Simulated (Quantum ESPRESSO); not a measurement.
**Bands by layer and vacuum level of the (110) face of zinc-blende AlP (18-atom slab)**

Aim: the bands that angle-resolved photoemission would see on the (110) face of zinc-blende AlP (18-atom slab), and the vacuum level.

Calculated with Quantum ESPRESSO 7.5; DFT, PBEsol, plane waves, ultrasoft GBRV pseudopotentials, scalar-relativistic.

Report form: the programs' logs are mostly left out.

### 1. The starting structure

The cell holds 18 atoms: 9 P and 9 Al. Its edges and angles: a = 3.863 Å, b = 5.463 Å, c = 29.752 Å, α = 90.0°, β = 90.0°, γ = 90.0°. It derives from AlP. How the cell was made: stoichiometric; both faces alike; atomic planes: 9. Regions: L1, 2 atoms (1 Al and 1 P); L2, 2 atoms (1 P and 1 Al); L3, 2 atoms (1 P and 1 Al); mid, 2 atoms (1 Al and 1 P); rest, 10 atoms (5 Al and 5 P). Vacuum lies along c.

### 2. Relaxation

The cut or typed positions aren't at rest, and spectra shift with geometry, so the relaxation comes first. 6 atoms are held to stand for the bulk.

Contents of relax.in:

```
&control
  calculation = 'relax'
  prefix = 'pes'
  outdir = './tmp'
  pseudo_dir = './pp'
  tprnfor = .true.
  nstep = 45
  forc_conv_thr = 0.00117
/
&system
  ibrav = 0
  nat = 18
  ntyp = 2
  ecutwfc = 40.0
  ecutrho = 200.0
  occupations = 'smearing'
  nbnd = 50
  smearing = 'fd'
  degauss = 0.00147
/
&electrons
  conv_thr = 1.1e-07
  mixing_beta = 0.3
  electron_maxstep = 120
  mixing_mode = 'local-TF'
/
&ions
/
ATOMIC_SPECIES
P 30.9738 p_pbesol_v1.5.uspp.F.UPF
Al 26.9815 al_pbesol_v1.uspp.F.UPF
CELL_PARAMETERS angstrom
 3.862924346 0.000000000 0.000000000
 0.000000000 5.463000000 0.000000000
 0.000000000 0.000000000 29.751697383
ATOMIC_POSITIONS crystal
P 0.500000000 0.250000000 0.764719306
Al 0.000000000 0.000000000 0.751274695
Al 0.500000000 0.500000000 0.694758183
P 1.000000000 0.750000000 0.694758183
Al 0.000000000 0.000000000 0.629838789
P 0.500000000 0.250000000 0.629838789
Al 0.500000000 0.500000000 0.564919394 0 0 0
P 1.000000000 0.750000000 0.564919394 0 0 0
Al 0.000000000 0.000000000 0.500000000 0 0 0
P 0.500000000 0.250000000 0.500000000 0 0 0
Al 0.500000000 0.500000000 0.435080606 0 0 0
P 1.000000000 0.750000000 0.435080606 0 0 0
Al 0.000000000 0.000000000 0.370161211
P 0.500000000 0.250000000 0.370161211
Al 0.500000000 0.500000000 0.305241817
P 1.000000000 0.750000000 0.305241817
Al 0.000000000 0.000000000 0.248725305
P 0.500000000 0.250000000 0.235280694
K_POINTS automatic
6 4 1 0 0 0
```

The run is started by

```sh
$ OMP_NUM_THREADS=1 mpirun -n 4 pw.x -nk 2 -in relax.in > relax.out
```

Run time: 26 min. Hardware: 4 MPI ranks of Arm Neoverse V2, shared host.

The run was cut off at its time limit.

### 3. Self-consistent run

The self-consistent run comes first.

Contents of scf.in:

```
&control
  calculation = 'scf'
  prefix = 'pes'
  outdir = './tmp'
  pseudo_dir = './pp'
  tprnfor = .true.
/
&system
  ibrav = 0
  nat = 18
  ntyp = 2
  ecutwfc = 40.0
  ecutrho = 200.0
  occupations = 'smearing'
  nbnd = 57
  smearing = 'fd'
  degauss = 0.00147
/
&electrons
  conv_thr = 1.1e-07
  mixing_beta = 0.3
  electron_maxstep = 120
  mixing_mode = 'local-TF'
/
ATOMIC_SPECIES
P 30.9738 p_pbesol_v1.5.uspp.F.UPF
Al 26.9815 al_pbesol_v1.uspp.F.UPF
CELL_PARAMETERS angstrom
 3.862924300 0.000000000 0.000000000
 0.000000000 5.463001620 0.000000000
 0.000000000 0.000000000 29.751698280
ATOMIC_POSITIONS crystal
P 0.500000000 0.271004150 0.765542460
Al 0.000000000 0.068575640 0.744029740
Al 0.500000000 0.492875960 0.697703710
P 1.000000000 0.742356120 0.694550970
Al 0.000000000 -0.000597590 0.629555590
P 0.500000000 0.252321250 0.630560830
Al 0.500000000 0.500000000 0.564919390
P 1.000000000 0.750000000 0.564919390
Al 0.000000000 0.000000000 0.500000000
P 0.500000000 0.250000000 0.500000000
Al 0.500000000 0.500000000 0.435080610
P 1.000000000 0.750000000 0.435080610
Al 0.000000000 -0.000597590 0.370444410
P 0.500000000 0.252321250 0.369439170
Al 0.500000000 0.492875960 0.302296290
P 1.000000000 0.742356120 0.305449030
Al 0.000000000 0.068575640 0.255970260
P 0.500000000 0.271004150 0.234457540
K_POINTS automatic
8 6 1 0 0 0
```

The run is started by

```sh
$ OMP_NUM_THREADS=1 mpirun -n 4 pw.x -nk 4 -in scf.in > scf.out
```

It took 3.8 min on 4 MPI ranks.

Numbers from this step:

| Item | Value |
| --- | --- |
| free energy | -2719.1416 eV |
| Fermi energy | 1.132 eV |
| gap on the k-mesh | 1.060 eV |

### 4. Planar potential and vacuum level

pp.x writes the bare plus Hartree potential and average.x takes its planar mean, whose flat part in the vacuum is the vacuum level.

Contents of pp.in:

```
&inputpp
  prefix = 'pes'
  outdir = './tmp'
  filplot = 'v.dat'
  plot_num = 11
/
```

Contents of average.in:

```
1
v.dat
1.0
400
3
3.779
```

The run is started by

```sh
$ OMP_NUM_THREADS=1 pp.x -in pp.in > pp.out
$ OMP_NUM_THREADS=1 average.x < average.in > average.out
```

Wall time 2.5 s (1 MPI rank).

Numbers from this step:

| Property | Result |
| --- | --- |
| ionisation potential, upper face | 5.731 eV |
| upper vacuum level less the lowest empty level (Kohn–Sham affinity) | 4.671 eV |
| ionisation potential, lower face | 5.731 eV |

The planar mean, electrostatic potential oscillates, so the rows of the table below give means over windows of 1.93 Å about each position, cut where the curve ends. Its maxima inside the range that stand out by 2 % of the span (Å: eV): 8.1: -1.87, 10.0: 0.653, 12.0: 0.493, 13.9: 0.437, 15.8: 0.437, 17.8: 0.493, 19.7: 0.653, 21.6: -1.87. Its minima: 7.2: -5.80, 9.0: -8.78, 11.0: -8.44, 12.9: -8.50, 14.9: -8.51, 16.8: -8.50, 18.7: -8.44, 20.8: -8.78, 22.5: -5.80.

From the valence-band maximum. Planar mean, electrostatic potential against z; means over each step:

z (Å), planar mean, electrostatic potential (eV) and a bar from the least value:
```
     0.96       5.73 ##############################
     2.90       5.73 ##############################
     4.83       5.58 ##############################
     6.76      -1.48 ##########
     8.69      -4.85 
    10.62      -3.69 ###
    12.55      -3.79 ###
    14.48      -3.82 ###
    16.41      -3.81 ###
    18.34      -3.75 ###
    20.27      -3.95 ###
    22.20      -3.65 ###
    24.13       4.32 ##########################
    26.06       5.72 ##############################
    27.99       5.73 ##############################
```

### 5. Projected DOS and spectra

projwfc.x splits the states by atom and shell, which the spectra need, since each shell has its own cross section.

Contents of projwfc.in:

```
&projwfc
  prefix = 'pes'
  outdir = './tmp'
  filpdos = 'pes'
  ngauss = 0
  degauss = 0.00882
  DeltaE = 0.05
  Emin = -28.87
  Emax = 13.13
/
```

The run is started by

```sh
$ OMP_NUM_THREADS=1 mpirun -n 4 projwfc.x -in projwfc.in > projwfc.out
```

Elapsed: 3.1 s, on 4 MPI ranks.

This step gave:

- zero of energy: valence-band maximum
- gap from the DOS mesh: 1.06 eV
- share of occupied states in no projected shell: 0.0083 of the occupied states in the window

The DOS has structure finer than the step of the table below, so its rows give means over 0.5 eV, whole bins alone (the curve runs from -11.8 to 4.71 eV). Peaks (eV: height): total -4.99: 16.1, -1.99: 16.1, -1.59: 16.4, 3.31: 14.3; P 3p -4.99: 8.78, -1.99: 10.5, -1.19: 11.3, -0.29: 10.5; Al 3p -9.29: 3.89, -1.99: 4.60, -1.59: 4.33, 3.21: 4.55; P 3s -9.29: 9.11, 3.31: 1.45; Al 3s -9.79: 1.27, -4.99: 5.30, 3.31: 3.25.

Table of DOS by E, zero at the valence-band maximum; means over each step; values in states/eV/cell:

| E (eV) | total | P 3p | Al 3p | P 3s | Al 3s |
| --- | --- | --- | --- | --- | --- |
| -11.5 | 0.595 | 0.00880 | 0.0565 | 0.311 | 0.217 |
| -11.0 | 2.77 | 0.0761 | 0.496 | 1.42 | 0.773 |
| -10.5 | 4.80 | 0.159 | 1.13 | 2.53 | 0.955 |
| -10.0 | 8.11 | 0.226 | 2.06 | 4.68 | 1.11 |
| -9.5 | 12.4 | 0.232 | 3.31 | 7.81 | 1.02 |
| -9.0 | 6.98 | 0.104 | 1.97 | 4.60 | 0.286 |
| -8.5 | 0.319 | 0.00500 | 0.0905 | 0.213 | 0.00870 |
| -8.0 | 0 | 0 | 0 | 0 | 0 |
| -7.5 | 0 | 0 | 0 | 0 | 0 |
| -7.0 | 0 | 0 | 0 | 0 | 0 |
| -6.5 | 0 | 0 | 0 | 0 | 0 |
| -6.0 | 0.0240 | 0.0122 | 0.00532 | 1.5e-4 | 0.00615 |
| -5.5 | 2.43 | 1.28 | 0.442 | 0.0599 | 0.629 |
| -5.0 | 13.3 | 7.21 | 1.37 | 0.461 | 4.17 |
| -4.5 | 7.95 | 4.27 | 0.891 | 0.516 | 2.21 |
| -4.0 | 4.21 | 2.29 | 0.530 | 0.413 | 0.940 |
| -3.5 | 5.32 | 3.05 | 1.21 | 0.374 | 0.642 |
| -3.0 | 9.08 | 5.49 | 2.47 | 0.350 | 0.692 |
| -2.5 | 10.8 | 6.62 | 2.99 | 0.367 | 0.687 |
| -2.0 | 12.8 | 8.33 | 3.64 | 0.236 | 0.463 |
| -1.5 | 14.9 | 10.3 | 3.81 | 0.225 | 0.414 |
| -1.0 | 13.5 | 9.97 | 2.98 | 0.152 | 0.206 |
| -0.5 | 10.5 | 8.49 | 1.46 | 0.287 | 0.107 |
| 0.0 | 3.27 | 2.84 | 0.272 | 0.0708 | 0.0191 |
| 0.5 | 0.00117 | 9.4e-4 | 1.8e-4 | 2.4e-5 | 0 |
| 1.0 | 0.159 | 0.0141 | 0.110 | 0.0203 | 0.00139 |
| 1.5 | 1.32 | 0.171 | 0.837 | 0.155 | 0.0390 |
| 2.0 | 2.99 | 0.443 | 1.71 | 0.308 | 0.212 |
| 2.5 | 5.87 | 0.956 | 2.96 | 0.458 | 0.757 |
| 3.0 | 9.34 | 1.57 | 3.48 | 0.930 | 1.87 |
| 3.5 | 13.0 | 2.54 | 4.12 | 1.25 | 2.88 |
| 4.0 | 11.1 | 2.23 | 3.48 | 0.937 | 2.30 |

Sums over each group's atoms; a table of it gives point samples, which can step over narrow peaks. DOS of the group against E, zero at the valence-band maximum; 7 of 20 lines; values in states/eV:

| E (eV) | other layers: P 3p | other layers: Al 3p | other layers: P 3s | other layers: Al 3s | layer 2: P 3p | middle: P 3p | layer 3: P 3p |
| --- | --- | --- | --- | --- | --- | --- | --- |
| -11 | 0.0435 | 0.287 | 0.818 | 0.444 | 0.00644 | 0.0110 | 0.00918 |
| -10 | 0.126 | 1.14 | 2.76 | 0.639 | 0.0256 | 0.0312 | 0.0282 |
| -9 | 0.0570 | 1.07 | 2.48 | 0.145 | 0.0122 | 0.00201 | 0.00541 |
| -8 | 0 | 0 | 0 | 0 | 0 | 0 | 0 |
| -7 | 0 | 0 | 0 | 0 | 0 | 0 | 0 |
| -6 | 6.2e-4 | 3.2e-4 | 8.9e-6 | 2.6e-4 | 1.4e-4 | 1.3e-4 | 2.2e-4 |
| -5 | 4.48 | 0.779 | 0.258 | 2.66 | 0.928 | 1.20 | 0.984 |
| -4 | 1.28 | 0.276 | 0.231 | 0.498 | 0.408 | 0.227 | 0.164 |
| -3 | 3.05 | 1.40 | 0.183 | 0.372 | 0.670 | 0.726 | 0.639 |
| -2 | 5.12 | 2.19 | 0.127 | 0.265 | 0.905 | 1.09 | 1.19 |
| -1 | 5.53 | 1.62 | 0.0797 | 0.103 | 0.899 | 1.09 | 0.983 |
| 0 | 1.15 | 0.107 | 0.0219 | 0.00692 | 0.221 | 0.178 | 0.224 |
| 1 | 0.00704 | 0.0559 | 0.0157 | 3.3e-4 | 0.00100 | 2.3e-4 | 6.7e-4 |
| 2 | 0.226 | 0.836 | 0.152 | 0.0981 | 0.0531 | 0.0133 | 0.0217 |
| 3 | 0.827 | 1.89 | 0.471 | 0.941 | 0.134 | 0.139 | 0.144 |
| 4 | 1.26 | 1.98 | 0.590 | 1.31 | 0.226 | 0.255 | 0.253 |

This run's widths, added to any smearing of the DOS itself: Gaussian 0.2 eV, Lorentzian 0.2 eV plus 0.03 an eV of depth. Intensity against binding energy, zero at the valence-band maximum; values in % of the maximum within 13 eV:

| binding energy (eV) | 21.2 eV | 60 eV | 900 eV | 1486.7 eV | 8047.8 eV |
| --- | --- | --- | --- | --- | --- |
| -1.0 | 2.51 | 2.67 | 1.39 | 0.972 | 0.444 |
| -0.5 | 5.14 | 5.43 | 2.63 | 1.78 | 0.704 |
| 0.0 | 31.3 | 32.7 | 14.4 | 9.27 | 2.85 |
| 0.5 | 83.4 | 91.9 | 39.0 | 25.2 | 8.09 |
| 1.0 | 93.8 | 93.7 | 44.3 | 28.2 | 7.81 |
| 1.5 | 96.0 | 93.8 | 48.3 | 31.5 | 10.2 |
| 2.0 | 80.2 | 75.5 | 43.1 | 29.0 | 10.7 |
| 2.5 | 66.0 | 65.7 | 39.1 | 27.7 | 12.8 |
| 3.0 | 53.8 | 54.4 | 33.9 | 24.6 | 12.5 |
| 3.5 | 35.9 | 38.4 | 26.0 | 20.2 | 12.4 |
| 4.0 | 32.4 | 36.5 | 26.7 | 21.9 | 15.2 |
| 4.5 | 49.5 | 53.8 | 40.7 | 33.5 | 23.2 |
| 5.0 | 64.3 | 61.0 | 52.6 | 43.3 | 29.5 |
| 5.5 | 20.5 | 19.8 | 16.8 | 13.7 | 9.29 |
| 6.0 | 5.29 | 5.91 | 5.05 | 4.28 | 3.17 |
| 6.5 | 2.70 | 3.72 | 3.39 | 3.01 | 2.48 |
| 7.0 | 1.92 | 3.48 | 3.38 | 3.14 | 2.80 |
| 7.5 | 1.71 | 4.29 | 4.38 | 4.20 | 3.94 |
| 8.0 | 2.03 | 7.22 | 7.43 | 7.25 | 7.00 |
| 8.5 | 4.17 | 21.0 | 20.2 | 19.8 | 19.3 |
| 9.0 | 12.7 | 68.8 | 69.1 | 68.3 | 67.2 |
| 9.5 | 18.4 | 78.5 | 99.4 | 99.5 | 99.5 |
| 10.0 | 14.8 | 53.7 | 73.8 | 74.0 | 74.0 |
| 10.5 | 10.2 | 34.1 | 47.0 | 47.1 | 46.8 |
| 11.0 | 6.09 | 20.0 | 28.5 | 28.5 | 28.3 |
| 11.5 | - | 8.42 | 12.3 | 12.3 | 12.2 |

Maxima picked by a test of local sharpness, so broad peaks and shoulders can be missing; peaks within 0.45 eV of a curve's cut are left out. Valence peaks, by row:

| photon energy (eV) | binding energy (eV) | height (% of the maximum within 13 eV) | main shell | its share (%) |
| --- | --- | --- | --- | --- |
| 21.2 | 9.516 | 18.38 | P 3s | 62.92 |
| 21.2 | 4.866 | 67.85 | P 3p | 78.37 |
| 21.2 | 1.266 | 100 | P 3p | 96.43 |
| 21.2 | 0.416 | 84.89 | P 3p | 97.74 |
| 60 | 9.366 | 81.16 | P 3s | 80.05 |
| 60 | 4.816 | 67.56 | P 3p | 56.35 |
| 60 | 1.216 | 100 | P 3p | 81.51 |
| 60 | 0.416 | 95.41 | P 3p | 86.54 |
| 900 | 9.466 | 100 | P 3s | 90.6 |
| 900 | 4.866 | 55.61 | Al 3s | 43.71 |
| 900 | 2.016 | 43.27 | P 3p | 73.09 |
| 900 | 1.366 | 48.94 | P 3p | 79.43 |
| 900 | 0.416 | 39.57 | P 3p | 81.38 |
| 1487 | 9.466 | 100 | P 3s | 92.2 |
| 1487 | 4.866 | 45.82 | Al 3s | 51.95 |
| 1487 | 2.566 | 27.83 | P 3p | 53.54 |
| 1487 | 2.016 | 29.1 | P 3p | 65.41 |
| 1487 | 1.416 | 31.76 | P 3p | 72.65 |
| 1487 | 0.416 | 25.62 | P 3p | 74.08 |
| 8048 | 9.466 | 100 | P 3s | 94.52 |
| 8048 | 4.866 | 31.35 | Al 3s | 67.79 |
| 8048 | 2.666 | 13.51 | P 3s | 48.02 |
| 8048 | 1.516 | 10.2 | P 3s | 38.57 |
| 8048 | 0.416 | 8.436 | P 3s | 57.7 |

Shapes are the site's partial DOS without matrix elements, which overweights lines from ligand s bands. Intensity against emission energy less the core level's binding energy, zero at the valence-band maximum; read off at these points; 7 of 10 lines; values in % of the unpolarised maximum:

| emission energy less the core level's binding energy (eV) | P K-beta | P K-beta, E along x | P K-beta, E along y | P K-beta, E along z | P L2,3 | Al K-beta | Al K-beta, E along x |
| --- | --- | --- | --- | --- | --- | --- | --- |
| -11.50 | 0.916 | 0.910 | 0.894 | 0.944 | 8.50 | 8.62 | 8.89 |
| -11.00 | 1.44 | 1.42 | 1.39 | 1.50 | 22.6 | 18.6 | 19.3 |
| -10.50 | 2.07 | 2.06 | 2.01 | 2.16 | 39.7 | 33.4 | 34.9 |
| -10.00 | 2.59 | 2.54 | 2.54 | 2.68 | 67.7 | 52.0 | 54.5 |
| -9.50 | 2.66 | 2.52 | 2.62 | 2.84 | 98.8 | 65.5 | 67.8 |
| -9.00 | 2.21 | 2.08 | 2.08 | 2.46 | 65.3 | 47.8 | 53.6 |
| -8.50 | 1.83 | 1.82 | 1.76 | 1.92 | 14.2 | 19.1 | 23.2 |
| -8.00 | 1.92 | 1.97 | 1.92 | 1.86 | 4.18 | 8.32 | 9.53 |
| -7.50 | 2.36 | 2.47 | 2.40 | 2.22 | 2.19 | 5.29 | 5.84 |
| -7.00 | 3.22 | 3.39 | 3.31 | 2.95 | 1.40 | 4.40 | 4.75 |
| -6.50 | 4.95 | 5.28 | 5.15 | 4.41 | 1.03 | 4.70 | 5.05 |
| -6.00 | 9.46 | 10.3 | 10.0 | 8.05 | 0.920 | 7.13 | 7.90 |
| -5.50 | 24.7 | 26.6 | 26.8 | 20.7 | 1.87 | 17.4 | 19.4 |
| -5.00 | 49.9 | 53.0 | 53.0 | 43.7 | 6.90 | 31.4 | 31.4 |
| -4.89 | 52.0 | 55.8 | 54.3 | 45.8 | 8.02 | 32.3 | 31.8 |
| -4.50 | 45.5 | 50.5 | 44.4 | 41.4 | 7.89 | 28.8 | 27.7 |
| -4.00 | 36.2 | 39.2 | 34.7 | 34.6 | 6.75 | 26.4 | 25.4 |
| -3.50 | 42.1 | 44.4 | 41.0 | 40.8 | 6.02 | 42.2 | 42.7 |
| -3.00 | 57.9 | 60.0 | 57.8 | 55.9 | 5.61 | 67.4 | 67.8 |
| -2.50 | 71.5 | 75.7 | 68.3 | 70.5 | 5.83 | 84.3 | 83.8 |
| -2.00 | 85.9 | 88.1 | 82.0 | 87.5 | 4.09 | 98.1 | 96.6 |
| -1.50 | 98.1 | 99.1 | 95.3 | 99.7 | 3.75 | 99.7 | 99.3 |
| -1.39 | 99.6 | 99.5 | 97.7 | 102 | 3.53 | 98.1 | 97.9 |
| -1.29 | 100.0 | 98.6 | 98.7 | 103 | 3.26 | 95.3 | 95.3 |
| -1.19 | 99.3 | 96.7 | 98.7 | 102 | 2.98 | 91.1 | 91.4 |
| -1.00 | 95.9 | 91.5 | 96.9 | 99.2 | 2.59 | 80.4 | 82.4 |
| -0.50 | 79.6 | 64.0 | 84.4 | 90.5 | 4.66 | 46.9 | 57.3 |
| 0.00 | 41.0 | 29.4 | 44.2 | 49.4 | 1.11 | 18.3 | 23.2 |
| 0.50 | 13.2 | 10.6 | 13.9 | 15.0 | 0.156 | 6.62 | 7.65 |
| 1.00 | 6.53 | 5.59 | 6.77 | 7.23 | 0.118 | 3.77 | 4.17 |

Window up to 4.7 eV. Shell moments, by row:

| element | shell | occupied states an atom | centre of occupied part (eV) | rms width of occupied part (eV) | centre up to the window's top (eV) | rms width up to the window's top (eV) |
| --- | --- | --- | --- | --- | --- | --- |
| P | 3s | 1.394 | -8.806 | 2.42 | -6.763 | 5.084 |
| P | 3p | 3.942 | -2.39 | 1.73 | -1.649 | 2.561 |
| Al | 3s | 0.8638 | -5.806 | 2.93 | -2.181 | 5.133 |
| Al | 3p | 1.732 | -4.481 | 3.541 | -1.223 | 4.776 |

The spectra weight each projected shell by its atomic cross section (Dirac–Hartree–Slater) and angular factor, for linear light with the analyser at 0° from the polarisation. Broadening, on top of any smearing of the DOS itself: a Gaussian of 0.2 eV and a Lorentzian of 0.2 eV plus 0.03 times the binding energy (full widths). Each atom is damped by exp[−depth/(λ cos θ)], θ = 45° from the normal, λ from the universal curve. Curves are cut 10 eV under the photon energy, above any shell that the free atom's threshold puts out of reach, or at the lower edge of the window: 11.2 eV at 21.2 eV, 11.8 eV at 60 eV, 11.8 eV at 900 eV, 11.8 eV at 1486.7 eV and 11.8 eV at 8047.8 eV. Dipole terms alone, which is rough above 3 keV; no background, satellites or final-state effects.

Share of each shell in the spectrum's area (%), by photon energy:

| shell | 21.2 eV | 60 eV | 900 eV | 1486.7 eV | 8047.8 eV |
| --- | --- | --- | --- | --- | --- |
| P 3s | 6.2 | 27.0 | 47.5 | 56.8 | 75.8 |
| P 3p | 84.3 | 52.5 | 34.3 | 24.2 | 4.6 |
| Al 3s | 7.8 | 9.3 | 14.4 | 16.5 | 19.2 |
| Al 3p | 1.8 | 11.2 | 3.7 | 2.5 | 0.4 |

Cross sections used, in Mb an electron:

| shell | 21.2 eV | 60 eV | 900 eV | 1486.7 eV | 8047.8 eV |
| --- | --- | --- | --- | --- | --- |
| P 3s | 0.075 | 0.18 | 0.0022 | 7.5e-4 | 1.1e-5 |
| P 3p | 0.40 | 0.17 | 7.2e-4 | 1.6e-4 | 4.8e-7 |
| Al 3s | 0.15 | 0.11 | 0.0011 | 3.5e-4 | 4.3e-6 |
| Al 3p | 0.070 | 0.084 | 1.9e-4 | 4.0e-5 | 1.0e-7 |

(Continued in part 2 of 2.)

[Logs are printed without paths, hosts, clocks, repeated set-up lines and the standing remarks that a program may print on its own settings, such as how far it seeks lower states.]

[Hosts, paths, dates, database ids (printed as entryN), source tags and the programs' standing remarks are cut or masked in the printed files.]

[Maps of the electrostatic potential energy from the unnamed code leave out the sawtooth potential of an applied field or a dipole correction, so their vacuum need not be flat; work functions include it.]
